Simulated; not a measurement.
# F on V(110): change of the work function, part 2 of 5

How does F on the longbridge site change the work function of V(110) as the layer fills?

Plane-wave DFT, r2SCAN, built-in PAW (the session's first sound run).

So far, work function, upper face (eV): step 2 (the clean slab) 4.79.

## Step 3: Adsorbate added, k-mesh 6×6×1, coverage 0.25 ML

System of this step: V16F (F/V(110)). The cell holds 17 atoms: 16 V and 1 F. Cell: a = 5.231 Å, b = 5.231 Å, c = 25.601 Å, α = 90.0°, β = 90.0°, γ = 70.5°. Vacuum lies along c.

The clean slab as it ended is repeated in the plane and the adsorbate is set on one face; the cell's size fixes the coverage, and the k-mesh shrinks with it to keep the sampling density about even. Adsorbate and upper layers relax, since the dipole depends on the height.

File input.yaml:

```yaml
crystal:
  lattice:
    - [4.2709249584, -3.02, 0.0]
    - [4.2709249584, 3.02, 0.0]
    - [0.0, 0.0, 25.6008159162]
  atoms:
    - { symbol: V, position: [0.0, 0.0, 0.3515512955] }
    - { symbol: V, position: [0.25, 0.25, 0.43496514] }
    - { symbol: V, position: [0.0, 0.0, 0.5156990336] }
    - { symbol: V, position: [0.25, 0.25, 0.5914420179] }
    - { symbol: V, position: [0.0, 0.5, 0.3515512955] }
    - { symbol: V, position: [0.25, 0.75, 0.43496514] }
    - { symbol: V, position: [0.0, 0.5, 0.5156990336] }
    - { symbol: V, position: [0.25, 0.75, 0.5914420179] }
    - { symbol: V, position: [0.5, 0.0, 0.3515512955] }
    - { symbol: V, position: [0.75, 0.25, 0.43496514] }
    - { symbol: V, position: [0.5, 0.0, 0.5156990336] }
    - { symbol: V, position: [0.75, 0.25, 0.5914420179] }
    - { symbol: V, position: [0.5, 0.5, 0.3515512955] }
    - { symbol: V, position: [0.75, 0.75, 0.43496514] }
    - { symbol: V, position: [0.5, 0.5, 0.5156990336] }
    - { symbol: V, position: [0.75, 0.75, 0.5914420179] }
    - { symbol: F, position: [0.0, 0.0, 0.6484487045] }
kpoints:
  mp_grid: { grid: [6, 6, 1] }
hamiltonian:
  xc: r2scan
scf:
  occupations: { method: fermi_dirac, width: 0.1 }
  convergence: { dr2_threshold: 1.0e-08 }
efield:
  axis: 3
  dipole_correction: true
  ramp_position: 0.97
  ramp_width: 0.06
relax:
  f_tol: 0.02
  max_steps: 60
  constraints: [{ sites: [0, 1, 4, 5, 8, 9, 12, 13] }]
output:
  bader: true
  dos: { projected: true, e_range: [-8, 4] }
  write_potential: true
  write_density: true
  volumetric_format: npy
  elf: true
```

Run with:

```sh
dft run input.yaml --threads 4 --pin off --max-ram 12288MiB --backend cpu --events-out ev --progress --plain --runs-dir out
```

Numbers of over 12 decimals in the logs are rounded to 6 here.

Log:

```text
[...]
Crystal: 17 atoms, lattice volume = 660.409 Å³
Basis set: ecut = 500 eV, 16733 PW (Γ), exchange–correlation on 160×160×768 points (64 copies of the dense FFT grid, shifted against one another)
Bands: 129, of which v1, the nominal top of the filled ones, is band 108 counted from 1 (107 counted from 0)
Symmetry: 4 space group operations
[...]
k-points: 13 of 36
[...]
SCF iter   1: F=—  HF=-47476.360365 eV  |F-HF|=—  |Δ(HF+E_count)|=         —  Δρ=1.78e-2  dr2=2.30e1  dr2_τ=4.15e-1  ethr=1.77e-3  p=0.049 e·Å  D=1.34e-2 V/Å  ΔV_dip=-0.34 eV  dr2_dipole=8.33e0  V_vac-E_F(+/−)=4.50/4.84 eV  ⟨swp⟩=9.0  Hψ=7643  notcnv=0
[...]
SCF iter  11: F=-47476.554945 eV  HF=-47476.554945 eV  |F-HF|=8.48e-9  |Δ(HF+E_count)|=   4.68e-8  Δρ=9.99e-7  dr2=6.96e-9  dr2_τ=2.51e-10  ethr=4.65e-12  p=0.027 e·Å  D=7.29e-3 V/Å  ΔV_dip=-0.19 eV  dr2_dipole=3.85e-10  V_vac-E_F(+/−)=4.73/4.92 eV  ⟨swp⟩=11.4  Hψ=11480  notcnv=0
SCF 1 converged in 11 iterations: F = -47476.554945 eV  dr2 = 6.96e-9
[...]
relax step   1: F+E_penalty+E_count = -47476.55494458 eV  Δ(F+E_penalty+E_count) = +0.000e0 eV  max|allowed force component| = 1.331e0 eV/Å  Δτ_max = 0.0000 Å  (11 SCF iters, accepted)
[...]
SCF iter  10: F=-47476.720330 eV  HF=-47476.720330 eV  |F-HF|=2.15e-9  |Δ(HF+E_count)|=   1.13e-8  Δρ=4.98e-7  dr2=2.32e-9  dr2_τ=9.27e-11  ethr=4.65e-12  p=0.045 e·Å  D=1.24e-2 V/Å  ΔV_dip=-0.32 eV  dr2_dipole=5.71e-10  V_vac-E_F(+/−)=4.60/4.92 eV  ⟨swp⟩=11.8  Hψ=11469  notcnv=0
SCF 2 converged in 10 iterations: F = -47476.720330 eV  dr2 = 2.32e-9
relax step   2: F+E_penalty+E_count = -47476.72033043 eV  Δ(F+E_penalty+E_count) = -1.654e-1 eV  max|allowed force component| = 5.429e-1 eV/Å  Δτ_max = 0.0985 Å  (10 SCF iters, accepted)
SCF iter   1: F=—  HF=-47476.356028 eV  |F-HF|=—  |Δ(HF+E_count)|=         —  Δρ=5.96e-3  dr2=6.07e-1  dr2_τ=8.36e-1  ethr=1.79e-3  p=0.045 e·Å  D=1.24e-2 V/Å  ΔV_dip=-0.32 eV  dr2_dipole=8.28e-3  V_vac-E_F(+/−)=4.59/4.91 eV  ⟨swp⟩=3.1  Hψ=3162  notcnv=0
[...]
SCF iter  10: F=-47476.777504 eV  HF=-47476.777504 eV  |F-HF|=2.02e-9  |Δ(HF+E_count)|=   2.83e-9  Δρ=5.10e-7  dr2=2.82e-9  dr2_τ=1.18e-10  ethr=4.65e-12  p=0.055 e·Å  D=1.50e-2 V/Å  ΔV_dip=-0.38 eV  dr2_dipole=5.71e-10  V_vac-E_F(+/−)=4.53/4.92 eV  ⟨swp⟩=9.5  Hψ=12026  notcnv=0
SCF 3 converged in 10 iterations: F = -47476.777504 eV  dr2 = 2.82e-9
relax step   3: F+E_penalty+E_count = -47476.77750407 eV  Δ(F+E_penalty+E_count) = -5.717e-2 eV  max|allowed force component| = 9.881e-2 eV/Å  Δτ_max = 0.0463 Å  (10 SCF iters, accepted)
[...]
relax step   4: F+E_penalty+E_count = -47476.77989619 eV  Δ(F+E_penalty+E_count) = -2.392e-3 eV  max|allowed force component| = 3.403e-2 eV/Å  Δτ_max = 0.0169 Å  (9 SCF iters, accepted)
SCF iter   1: F=—  HF=-47476.775664 eV  |F-HF|=—  |Δ(HF+E_count)|=         —  Δρ=6.26e-4  dr2=1.42e-2  dr2_τ=1.01e-2  ethr=2.91e-5  p=0.053 e·Å  D=1.46e-2 V/Å  ΔV_dip=-0.37 eV  dr2_dipole=1.33e-3  V_vac-E_F(+/−)=4.54/4.92 eV  ⟨swp⟩=2.0  Hψ=2622  notcnv=0
[...]
SCF iter   7: F=-47476.780026 eV  HF=-47476.780026 eV  |F-HF|=4.22e-10  |Δ(HF+E_count)|=   3.16e-8  Δρ=9.51e-7  dr2=9.80e-9  dr2_τ=3.48e-10  ethr=4.65e-12  p=0.052 e·Å  D=1.44e-2 V/Å  ΔV_dip=-0.37 eV  dr2_dipole=1.47e-10  V_vac-E_F(+/−)=4.55/4.92 eV  ⟨swp⟩=11.0  Hψ=11772  notcnv=0
SCF 5 converged in 7 iterations: F = -47476.780026 eV  dr2 = 9.80e-9
relax step   5: F+E_penalty+E_count = -47476.78002582 eV  Δ(F+E_penalty+E_count) = -1.296e-4 eV  max|allowed force component| = 8.131e-3 eV/Å  Δτ_max = 0.0086 Å  (7 SCF iters, accepted)
NSCF: frozen V_eff on 13 k-points
[...]
SCF iter   2: F=-47476.780026 eV  HF=-47476.780026 eV  |F-HF|=1.51e-9  |Δ(HF+E_count)|=   3.18e-9  Δρ=7.82e-7  dr2=5.27e-9  dr2_τ=2.37e-10  ethr=4.50e-12  p=0.052 e·Å  D=1.44e-2 V/Å  ΔV_dip=-0.37 eV  dr2_dipole=2.69e-10  V_vac-E_F(+/−)=4.55/4.92 eV  ⟨swp⟩=9.2  Hψ=10288  notcnv=0
SCF 6 converged in 2 iterations: F = -47476.780026 eV  dr2 = 5.27e-9
[...]
SCF converged after 2 iterations
Free energy (F): -47476.780026 eV
[...]
Internal energy: -47475.972350 eV  (E = F + TS)
E sigma→0 (E₀):  -47476.376188 eV
Entropy (-TS):   -0.807676 eV (-47.510 meV/atom)
Fermi energy:    2.510937 eV
Dipole field:    D = 0.014375 V/Å  (p = 0.052465 e·Å, saw-weighted, corrected)
Work function:   Φ+ = 4.5476 eV   Φ− = 4.9156 eV
[...]
--- Forces (eV/Å), atoms counted from 1 ---
  atom   1  V      0.00000000     0.00000000     0.76126316
  atom   2  V      0.03273422     0.00000000    -0.59216055
  atom   3  V      0.00000000     0.00000000     0.00752503
  atom   4  V     -0.00028630     0.00000000    -0.00305941
  atom   5  V     -0.00000000     0.00000000     0.62974926
  atom   6  V      0.00000000     0.03677940    -0.73408950
  atom   7  V      0.00000000     0.00000000    -0.00176091
  atom   8  V      0.00000000     0.00387195    -0.00097264
  atom   9  V      0.00000000     0.00000000     0.62974926
  atom  10  V      0.00000000    -0.03677940    -0.73408950
  atom  11  V      0.00000000     0.00000000    -0.00176091
  atom  12  V      0.00000000    -0.00387195    -0.00097264
  atom  13  V      0.00000000     0.00000000     0.64283688
  atom  14  V     -0.03273422     0.00000000    -0.59216055
  atom  15  V      0.00000000     0.00000000     0.00103098
  atom  16  V      0.00028630     0.00000000    -0.00305941
  atom  17  F      0.00000000     0.00000000    -0.00809788
  max |Σ_I F_I| component: 2.93e-5 eV/Å
--- Band table (eV; the first three rows and the last of 13) ---
  k-point 0: bands = [... 104 lower, 2.5571, 2.6163, 2.8486, 2.8518, 2.9811, 3.0145, 3.6343, 3.6563, ... 17 higher]
  k-point 1: bands = [... 104 lower, 2.3966, 2.4950, 2.6718, 2.8103, 2.9921, 3.1087, 3.1237, 3.2468, ... 17 higher]
  k-point 2: bands = [... 104 lower, 2.2493, 2.3094, 2.3161, 2.3904, 2.4859, 2.5427, 2.6069, 2.7049, ... 17 higher]
  k-point 12: bands = [... 104 lower, 2.4777, 2.6896, 2.6910, 2.7260, 2.7842, 2.8147, 2.8195, 2.8732, ... 17 higher]
--- Relaxed structure (5 steps of the walk, 5 accepted, 0 SCFs on fresh bases) ---
  F+E_penalty+E_count = -47476.78002582 eV   max|allowed force component| = 8.131e-3 eV/Å
  atoms:
    - { symbol: V, position: [0.0, 0.0, 0.3515512955] }
    - { symbol: V, position: [0.25, 0.25, 0.43496514] }
    - { symbol: V, position: [0.0, 0.0, 0.515187] }
    - { symbol: V, position: [0.259659, 0.259659, 0.591654] }
    - { symbol: V, position: [0.0, 0.5, 0.3515512955] }
    - { symbol: V, position: [0.250000, 0.75, 0.43496514] }
    - { symbol: V, position: [0.0, 0.5, 0.516341] }
    - { symbol: V, position: [0.259529, 0.740471, 0.594319] }
    - { symbol: V, position: [0.5, 0.0, 0.3515512955] }
    - { symbol: V, position: [0.75, 0.250000, 0.43496514] }
    - { symbol: V, position: [0.5, 0.0, 0.516341] }
    - { symbol: V, position: [0.740471, 0.259529, 0.594319] }
    - { symbol: V, position: [0.5, 0.5, 0.3515512955] }
    - { symbol: V, position: [0.75, 0.75, 0.43496514] }
    - { symbol: V, position: [0.5, 0.5, 0.514060] }
    - { symbol: V, position: [0.740341, 0.740341, 0.591654] }
    - { symbol: F, position: [0.0, 0.0, 0.643376] }
--- Bader charges: 17 sites ---
  site symbol  charge [e]  shift [e]
     0      V     -0.1075     0.0002
     1      V      0.1228     0.0004
     2      V      0.1116     0.0005
     3      V     -0.0747     0.0005
     4      V     -0.1236     0.0001
     5      V      0.0931     0.0001
     6      V      0.1656     0.0004
     7      V      0.1818     0.0002
     8      V     -0.1236     0.0001
     9      V      0.0930     0.0001
    10      V      0.1657     0.0004
    11      V      0.1818     0.0002
    12      V     -0.1116     0.0001
    13      V      0.1227     0.0004
    14      V      0.1691     0.0006
    15      V     -0.0747     0.0005
    16      F     -0.7916     0.0003
  estimated error of the sums over rays = 7.3e-4 e
```

It took 7.4 min on 4 threads of Arm Neoverse V1, shared host; peak memory 4.2 GiB; 29 min of CPU time.

This run has no spin polarisation although its electron count is odd.

Relaxation path:

```csv
step,energy less that of the first step (eV),largest force component (eV/Å)
1,0.0000,1.3307
2,-0.1654,0.5429
3,-0.2226,0.0988
4,-0.2250,0.0340
5,-0.2251,0.0081
```

The run keeps the 4 symmetry operations that it works with, so distortions that break them were not tested.

The atoms that moved most (Å):

```csv
atom,dx,dy,dz,length
F17,0.000,0.000,-0.130,0.130
V8,0.000,-0.058,0.074,0.093
V12,0.000,0.058,0.074,0.093
V4,0.083,0.000,0.005,0.083
V16,-0.083,0.000,0.005,0.083
V15,0.000,0.000,-0.042,0.042
V7,0.000,0.000,0.016,0.016
V11,0.000,0.000,0.016,0.016
```

The relaxed structure:

```xyz
17
Lattice="4.2709 -3.0200 0.0000 4.2709 3.0200 0.0000 0.0000 0.0000 25.6008" Properties=species:S:1:pos:R:3
V     0.0000    0.0000    9.0000
V     2.1355    0.0000   11.1355
V     0.0000    0.0000   13.1892
V     2.2180    0.0000   15.1468
V     2.1355    1.5100    9.0000
V     4.2709    1.5100   11.1355
V     2.1355    1.5100   13.2188
V     4.2709    1.4524   15.2151
V     2.1355   -1.5100    9.0000
V     4.2709   -1.5100   11.1355
V     2.1355   -1.5100   13.2188
V     4.2709   -1.4524   15.2151
V     4.2709    0.0000    9.0000
V     6.4064    0.0000   11.1355
V     4.2709    0.0000   13.1604
V     6.3239    0.0000   15.1468
F     0.0000    0.0000   16.4709
```

This step gave:

* energy at zero smearing: -47476.3762 eV
* work function, upper face: 4.548 eV
* work function, lower face: 4.916 eV
* dipole along the normal: 0.05247 e·Å
* step between the vacuum levels: -0.3680 eV

Running mean over 2.135 Å of the planar mean; the ramp of the sawtooth is left out. The electron's electrostatic potential energy less the Fermi level by z:

```csv
z (Å),electron's electrostatic potential energy less the Fermi level (eV)
3.5,4.92
4.0,4.91
4.5,4.91
5.0,4.90
5.5,4.87
6.0,4.78
6.5,4.48
7.0,3.60
7.5,1.02
8.0,-2.96
8.5,-6.49
9.0,-7.82
9.5,-7.80
10.0,-7.68
10.5,-7.65
11.0,-7.68
11.5,-7.94
12.0,-8.16
12.5,-8.12
13.0,-7.88
13.5,-8.22
14.0,-8.74
14.5,-8.81
15.0,-8.52
15.5,-8.12
16.0,-5.64
16.5,-1.70
17.0,1.63
17.5,3.37
18.0,4.28
18.5,4.49
19.0,4.53
19.5,4.54
20.0,4.55
20.5,4.55
21.0,4.55
21.5,4.55
22.0,4.55
22.5,4.55
```

The density of states has structure finer than the step of the table below, so its rows give means over 0.25 eV, whole bins alone (the curve runs from -8 to 1.41 eV). Peaks (eV: height): -7.910: 58.9, -7.550: 90.8, -1.170: 68.3, -0.900: 43.3, -0.840: 50.7, -0.720: 42.0, -0.390: 37.9.

Table of density of states by energy, zero at the Fermi level; means over each step:

energy (eV), density of states (states/eV a cell) and a bar:
```
    -7.75        5.2 #####
    -7.50       14.7 #############
    -7.25        0.0 
    -7.00        0.0 
    -6.75        0.0 
    -6.50        0.4 
    -6.25        0.9 #
    -6.00        1.0 #
    -5.75        1.0 #
    -5.50        1.0 #
    -5.25        1.6 #
    -5.00        2.4 ##
    -4.75        2.5 ##
    -4.50        2.2 ##
    -4.25        1.8 ##
    -4.00        4.0 ####
    -3.75        4.7 ####
    -3.50        4.6 ####
    -3.25        8.1 #######
    -3.00       14.4 #############
    -2.75       13.2 ############
    -2.50       20.8 ###################
    -2.25       20.5 ##################
    -2.00       16.3 ###############
    -1.75       12.8 ###########
    -1.50       11.5 ##########
    -1.25       32.8 #############################
    -1.00       33.1 ##############################
    -0.75       33.1 ##############################
    -0.50       27.9 #########################
    -0.25       33.7 ##############################
     0.00       24.2 ######################
     0.25       18.9 #################
     0.50       10.2 #########
     0.75       14.8 #############
     1.00       13.4 ############
     1.25       16.3 ###############
```

Projected DOS per atom over height of the atomic layer and energy from the Fermi level. Layers: V4 V4 V4 V4 F from below.

Values in states/eV, 22 rows by 5 columns, each cell a mean:
```
1.3 0.6 0.6 1.2 0.1
1.0 0.6 0.5 0.9 0.0
1.2 0.8 0.8 0.9 0.0
2.2 1.4 1.2 1.7 0.0
2.4 1.5 1.3 1.9 0.1
2.3 2.2 1.9 2.0 0.1
0.9 1.2 1.4 1.3 0.0
0.9 0.9 0.8 1.0 0.1
1.1 1.2 1.3 1.1 0.1
0.6 1.1 1.3 0.8 0.1
0.5 0.9 1.0 0.6 0.0
0.3 0.4 0.4 0.3 0.0
0.2 0.3 0.3 0.2 0.0
0.1 0.1 0.1 0.1 0.0
0.1 0.2 0.2 0.1 0.0
0.1 0.1 0.1 0.1 0.0
0.0 0.1 0.1 0.0 0.0
0.0 0.1 0.1 0.0 0.0
0.0 0.0 0.0 0.0 0.0
0.0 0.0 0.0 0.0 0.0
0.0 0.0 0.0 0.1 4.4
0.0 0.0 0.0 0.2 8.0
```
Columns: height of the atomic layer (Å) from 9 to 16.5 (not evenly spaced); rows upwards: energy from the Fermi level (eV) from -7.96 to 1.34.

Valence density in the ca plane at fractional y = 0.000, with atoms of V and F within 0.2 Å of it. It is the smooth field of the valence electrons, not physical close to the nuclei.

Ten steps, logarithmic in the rise over the least value, from '0' (0 e/Å³) to '9' (14 e/Å³), each cell a mean:
```
14798622222226897422125886200000000000000000
12565322222223664222123553100000000000000000
01232222222222222222211221000000000000000000
01222222222222222222211100000000000000000000
11344222222222443222211100000000000000000000
13687522222225786322211100000000000000000000
14899632222226998422211100000000000000000000
14798622222226897422211100000000000000000000
12566322222223665222211100000000000000000000
01232222222222232222211000000000000000000000
01222222222222222222211110000000000000000000
11344222222222443222112332100000000000000000
13687422222225786322124675200000000000000000
14899632222237998422126897300000000000000000
```
Columns run along c (16.0 Å, from fractional 0.31 to 0.93 of the cell), rows up along a (5.2 Å). Atoms in or near the plane, at fractional coordinates: V at (0.35, 0.00), V at (0.52, 0.00), V at (0.35, 0.50), V at (0.52, 0.50), F at (0.64, 0.00).

ELF in the ca plane at fractional y = 0.000, with atoms of V and F within 0.2 Å of it. It is the smooth field of the valence electrons, not physical close to the nuclei.

Values, 8 rows by 16 columns, each cell a mean:
```
0.25 0.62 0.34 0.40 0.33 0.63 0.32 0.26 0.69 0.64 0.07 0.00 0.00 0.00 0.00 0.00
0.25 0.26 0.42 0.29 0.44 0.22 0.41 0.25 0.26 0.20 0.01 0.00 0.00 0.00 0.00 0.00
0.19 0.31 0.39 0.31 0.38 0.28 0.34 0.36 0.26 0.06 0.01 0.00 0.00 0.00 0.00 0.00
0.31 0.70 0.36 0.44 0.32 0.71 0.35 0.48 0.60 0.32 0.03 0.00 0.00 0.00 0.00 0.00
0.25 0.63 0.35 0.40 0.31 0.63 0.32 0.44 0.53 0.24 0.03 0.00 0.00 0.00 0.00 0.00
0.24 0.25 0.43 0.29 0.44 0.22 0.39 0.32 0.17 0.04 0.00 0.00 0.00 0.00 0.00 0.00
0.20 0.31 0.39 0.31 0.38 0.29 0.35 0.23 0.42 0.35 0.02 0.00 0.00 0.00 0.00 0.00
0.31 0.69 0.36 0.44 0.34 0.71 0.34 0.29 0.68 0.68 0.09 0.00 0.00 0.00 0.00 0.00
```
Columns run along c (16.0 Å, from fractional 0.31 to 0.93 of the cell), rows up along a (5.2 Å). Atoms in or near the plane, at fractional coordinates: V at (0.35, 0.00), V at (0.52, 0.00), V at (0.35, 0.50), V at (0.52, 0.50), F at (0.64, 0.00).

Electrostatic potential energy in the ca plane at fractional y = 0.000, with atoms of V and F within 0.2 Å of it. With pseudopotentials it is smooth inside the atoms' cores, unlike the true potential.

Ten even steps from '0' (-29 eV) to '9' (7 eV), each cell a mean:
```
73010168989860010488884002999999999999999999
86201488888884102688888558999999999999999999
98766898888888667888888899999999999999999999
98777898888898778898888999999999999999999999
87434688888886435788888999999999999999999999
84000278888872000488889999999999999999999999
72021068999860120278899999999999999999999999
73010178989861010388889999999999999999999999
86211488888884112688888999999999999999999999
98766898888888667888888999999999999999999999
98777898888898778898888899999999999999999999
87534688888886435888888889999999999999999999
84000278888872000588886115999999999999999999
72021068999850120388883001999999999999999999
```
Columns run along c (16.0 Å, from fractional 0.31 to 0.93 of the cell; values clipped at the 3rd and 97th percentile), rows up along a (5.2 Å). Atoms in or near the plane, at fractional coordinates: V at (0.35, 0.00), V at (0.52, 0.00), V at (0.35, 0.50), V at (0.52, 0.50), F at (0.64, 0.00).

The relaxation took 5 steps and lowered the energy by 0.23 eV; the largest force on the free atoms ends at 0.0081 eV/Å.

By hand: a sheet of dipoles makes a step −p/(ε₀A) in the electron's potential. With e/ε₀ = 180.95 V·Å, p = 0.05247 e·Å and A = 25.80 Å², that is −180.95 × (0.05247) / 25.80 = -0.368 eV, and the two vacuum levels of the run differ by -0.368 eV.

The covered face has 4.55 eV, -0.24 eV against the clean one; the bare back face has moved by -0.01 eV, a measure of how thin the slab is.

(Continued in part 3 of 5.)

[Logs are printed without paths, hosts, clocks, repeated set-up lines and the standing remarks that a program may print on its own settings, such as how far it seeks lower states.]

[Hosts, paths, dates, database ids (printed as entryN), source tags and the programs' standing remarks are cut or masked in the printed files.]

[Maps of the electrostatic potential energy from the program leave out the sawtooth potential of an applied field or a dipole correction, so their vacuum need not be flat; planar profiles and work functions include it.]

[The density of states shown here was stored with 400 of the rows of the run's finer table, so its peaks can read low, often by over a quarter, or be missed, and its means over a window can be off by a tenth or more.]
